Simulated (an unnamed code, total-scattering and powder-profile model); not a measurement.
**Cell from a noisy scan: BaVSiH**

Simulated profile: kinematic lines, pseudo-Voigt shape with a Gaussian part from the instrument and a Lorentzian part 0.9λ/(D cos θ) + 4ε tan θ from the sample; no absorption or asymmetry.

Set-up: Cu Kα1 X-rays, λ = 1.5406 Å; 5° to 80° in steps of 0.013°; instrument width H² = U tan²θ + V tan θ + W with U = 0.00812, V = -0.0023, W = 0.00653 deg²; strongest peak 30000 counts, Poisson noise, background 5 % of it at low angle. The phase is pure BaVSiH. The structure is made up (other elements in a known structure type) and was relaxed with DFT (PBE) in that symmetry; it need not be stable. Peaks picked from the smoothed scan:

```
2θ (°)  height  FWHM (°)
17.031     6.8     0.098
23.591    27.9     0.109
29.242   100.0     0.118
34.451    14.1     0.128
41.475    22.6     0.140
42.184     9.3     0.133
45.135     2.3     0.146
48.274     2.5     0.165
51.546    12.5     0.161
54.980    13.5     0.171
58.547     7.2     0.180
60.641     2.1     0.197
65.482     1.4     0.226
68.217     7.6     0.207
72.616     0.7     0.223
74.261     2.7     0.226
75.680     1.8     0.255
76.137     1.7     0.170
77.605     0.9     0.235
```

Picked widths are read at half the prominence, so those of peaks with close neighbours or at the end of the range are artefacts.

**Task.** Index the well-separated peaks and refine the cell.

On hexagonal axes (1/d² = 4(h² + hk + k²)/(3a²) + l²/c²) the peaks free of neighbours at other d are 17.031° = 001, 23.591° = 100, 29.242° = 101, 34.451° = 002, 41.475° = 110, 42.184° = 102, 45.135° = 111, 48.274° = 200, 51.546° = 201, 54.980° = 112, 58.547° = 013, 60.641° = 022, 65.482° = 210, 68.217° = 211, 74.261° = 203. Least squares on the picked positions gives a = 4.3510 Å, c = 5.2027 Å, r.m.s. 0.0039° in 2θ. The other picked peaks are weak, overlap or lie at the end of the range, and are left out of the fit.

The simulation used a = 4.3511 Å, c = 5.2019 Å in P3m1, with microstrain 0.001; 22 lines above 0.2 % of the strongest lie in the range and 19 maxima were picked. The fitted edges miss the true ones by up to 0.0007 Å.

In the true structure no condition holds for general hkl: the lattice is primitive. The space group sets no further condition on zones or rows. Absences alone leave P3, P-3, P312, P321, P3m1, P31m, P-31m, P-3m1, P6, P-6, P6/m, P622, P6mm, P-6m2, P-62m and P6/mmm; intensities must choose among them.

Run time: 34 s on 4 threads of Arm Neoverse V1, shared host (unnamed code, cell relaxation, PBE, spin-polarised, BaVSiH, 4 atoms, k-mesh 7×7×6, cutoff 420 eV).

[Logs are printed without paths, hosts, clocks, repeated set-up lines and the standing remarks that a program may print on its own settings, such as how far it seeks lower states.]

[A formula made up here can match a known compound.]
